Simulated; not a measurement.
# Simulated STM of Co monolayer on Ir(100), started antiferromagnetic, part 2 of 2

Wanted: filled- and empty-state images of Co monolayer on Ir(100), started antiferromagnetic.

Plane-wave DFT, PBE, built-in PAW (the session's first sound run).

So far, absolute magnetization (μB): step 3 (band densities for the images) 3.22.

In doubt: warnings of the run leave room for a lower electronic state (step 5), so energies may not be the lowest and differences between runs may mislead.

**4. A changed input**

A run with a changed input: it repeats the earlier run that gave the images with kpoints.mp_grid.grid from [16, 16, 1] to [4, 4, 1]; its output block differs too.

Input file input.yaml:

```yaml
crystal:
  lattice:
    - [3.84, 0.0, 0.0]
    - [0.0, 3.84, 0.0]
    - [0.0, 0.0, 24.5574468085]
  atoms:
    - { symbol: Ir, position: [0.0, 0.0, 0.3461271877] }
    - { symbol: Ir, position: [0.5, 0.5, 0.3461271877] }
    - { symbol: Ir, position: [0.0, 0.5, 0.4243112112] }
    - { symbol: Ir, position: [0.5, 0.0, 0.4243112112] }
    - { symbol: Ir, position: [0.0, 0.0, 0.5034613106] }
    - { symbol: Ir, position: [0.5, 0.5, 0.5034613112] }
    - { symbol: Ir, position: [0.0, 0.5, 0.5842442738] }
    - { symbol: Ir, position: [0.5, 0.0, 0.5842442738] }
    - { symbol: Co, position: [0.0, 0.0, 0.6503502399], spin: 3.0 }
    - { symbol: Co, position: [0.5, 0.5, 0.6503502412], spin: -3.0 }
magnetization:
  spin_polarized: true
kpoints:
  mp_grid: { grid: [4, 4, 1] }
hamiltonian:
  xc: pbe
scf:
  occupations: { method: fermi_dirac, width: 0.05 }
  convergence: { dr2_threshold: 1.0e-09 }
  n_extra_bands: 22
efield:
  axis: 3
  dipole_correction: true
  ramp_position: 0.97
  ramp_width: 0.06
output:
  band_densities: [{ e_range: [-0.4, 0] }, { e_range: [0, 0.4] }]
  write_potential: true
  write_density: true
  volumetric_format: npy
```

Run with:

```sh
$ dft run input.yaml --threads 4 --pin off --max-ram 6144MiB --backend cpu --events-out ev --progress --plain --runs-dir out
```

Elapsed: 19 s, on 4 threads of Intel Xeon Platinum 8488C (Sapphire Rapids), shared host; peak memory 1.3 GiB; 68 s of CPU time.

| quantity | this run | earlier run | difference |
| --- | --- | --- | --- |
| work function, upper face (eV) | 4.652 | 4.639 | 0.013 |
| work function, lower face (eV) | 5.509 | 5.548 | -0.039 |
| dipole along the normal (e·Å) | 0.06983 | 0.07408 | -0.0043 |
| total moment (μB) | -2.12e-5 | -1.34e-4 | 1.1e-4 |
| decay constant at -0.4 V (Å⁻¹) | 1.184 | 1.163 | 0.021 |
| corrugation at -0.4 V, setpoint from 3 Å (Å) | 0.1576 | 0.1397 | 0.018 |
| corrugation at -0.4 V, setpoint from 3 Å, polarised tip (Å) | 0.1673 | 0.1442 | 0.023 |
| decay constant at +0.4 V (Å⁻¹) | 1.114 | 1.116 | -0.0021 |
| corrugation at +0.4 V, setpoint from 3 Å (Å) | 0.05094 | 0.1036 | -0.053 |

What moves beyond 0.01 in its unit (for the dipole 0.5 % and 5e-5 e·Å, for corrugations under 0.1 Å a tenth of their size): dipole along the normal (-0.00425 e·Å), corrugation at +0.4 V, setpoint from 3 Å (-0.0527 Å), work function, lower face (-0.039 eV), corrugation at -0.4 V, setpoint from 3 Å, polarised tip (+0.0231 Å) and decay constant at -0.4 V (+0.0213 Å⁻¹), among others.

The change shows in the results, which are not taken further.

**5. Varying the input**

Another changed input: it repeats the earlier run that gave the images with efield.dipole_correction from true to false and efield.amplitude to 0.1; its output block differs too.

Changes to input.yaml since step 4:

```diff
@@ -19,3 +19,3 @@
 kpoints:
-  mp_grid: { grid: [4, 4, 1] }
+  mp_grid: { grid: [16, 16, 1] }
 hamiltonian:
@@ -28,5 +28,6 @@
   axis: 3
-  dipole_correction: true
+  dipole_correction: false
   ramp_position: 0.97
   ramp_width: 0.06
+  amplitude: 0.1
 output:
```

Elapsed: 2 min, on 4 threads; peak memory 3.7 GiB.

| quantity | this run | earlier run | difference |
| --- | --- | --- | --- |
| dipole along the normal (e·Å) | 0.2908 | 0.07408 | 0.22 |
| total moment (μB) | -3.30e-5 | -1.34e-4 | 1.0e-4 |
| decay constant at -0.4 V (Å⁻¹) | 1.241 | 1.163 | 0.079 |
| corrugation at -0.4 V, setpoint from 3 Å (Å) | 0.1365 | 0.1397 | -0.0032 |
| corrugation at -0.4 V, setpoint from 3 Å, polarised tip (Å) | 0.1421 | 0.1442 | -0.0021 |
| decay constant at +0.4 V (Å⁻¹) | 1.200 | 1.116 | 0.084 |
| corrugation at +0.4 V, setpoint from 3 Å (Å) | 0.1033 | 0.1036 | -3.0e-4 |

The applied field differs between the two, so the dipoles differ in any case.

With the dipole correction off, the periodic images add a field of their own to the typed one.

Besides the dipole, what moves beyond 0.01 in its unit (for the dipole 0.5 % and 5e-5 e·Å, for corrugations under 0.1 Å a tenth of their size): decay constant at +0.4 V (+0.0839 Å⁻¹) and decay constant at -0.4 V (+0.0787 Å⁻¹).

These numbers are not those of the isolated slab.

**6. Summary of results**

```json
{
 "work function": "4.64 eV",
 "filled states, sample bias -0.05 V, setpoint the mean density at 3 Å": "corrugation 0.21 Å, highest over Co",
 "filled states, sample bias -0.05 V, setpoint the mean density at 5 Å": "corrugation 0.024 Å, highest over Co",
 "filled states, sample bias -0.4 V, setpoint the mean density at 3 Å": "corrugation 0.14 Å, highest over Co",
 "filled states, sample bias -0.4 V, setpoint the mean density at 5 Å": "corrugation 0.017 Å, highest over Co",
 "filled states, sample bias -1.2 V, setpoint the mean density at 3 Å": "corrugation 0.092 Å, highest over Co",
 "filled states, sample bias -1.2 V, setpoint the mean density at 5 Å": "corrugation 0.011 Å, highest over Co",
 "empty states, sample bias +0.05 V, setpoint the mean density at 3 Å": "corrugation 0.21 Å, highest over Co",
 "empty states, sample bias +0.05 V, setpoint the mean density at 5 Å": "corrugation 0.041 Å, highest over Co",
 "empty states, sample bias +0.4 V, setpoint the mean density at 3 Å": "corrugation 0.10 Å, highest over Co",
 "empty states, sample bias +0.4 V, setpoint the mean density at 5 Å": "corrugation 0.012 Å, highest over Co",
 "empty states, sample bias +1.2 V, setpoint the mean density at 3 Å": "corrugation 0.079 Å, highest over Co",
 "empty states, sample bias +1.2 V, setpoint the mean density at 5 Å": "corrugation 0.0075 Å, too flat to name a site"
}
```

**Reading.** The bright spots lie over Co in the filled states and over Co in the empty states, with corrugations from 0.0075 to 0.21 Å. Between 3 and 5 Å the density falls as exp(−2κz) with κ from 1.07 to 1.25 Å⁻¹, so the current drops by a factor of 8.5 to 12 per ångström. A spin-polarised tip changes the corrugation; over all biases run the largest change is from 0.21 to 0.27 Å. Atoms of opposite moment, alike to a plain tip, then look different. Windows of 0.1 eV or less hold few states of the mesh, so their images are sensitive to sampling. The Tersoff-Hamann model takes an s-wave tip and leaves out forces between tip and sample. The in-plane cell was held at the value typed in, not relaxed. The program found another magnetic order that lies lower in at least one run, so the order shown is not the ground state. Spin-orbit coupling is left out, which matters for the bands of elements this heavy. The program flags that a lower electronic or magnetic state may exist in some of these runs, so differences between them are in doubt.

[Logs are printed without paths, hosts, clocks, repeated set-up lines and the standing remarks that a program may print on its own settings, such as how far it seeks lower states.]

[Hosts, paths, dates, database ids (printed as entryN), source tags and the programs' standing remarks are cut or masked in the printed files.]
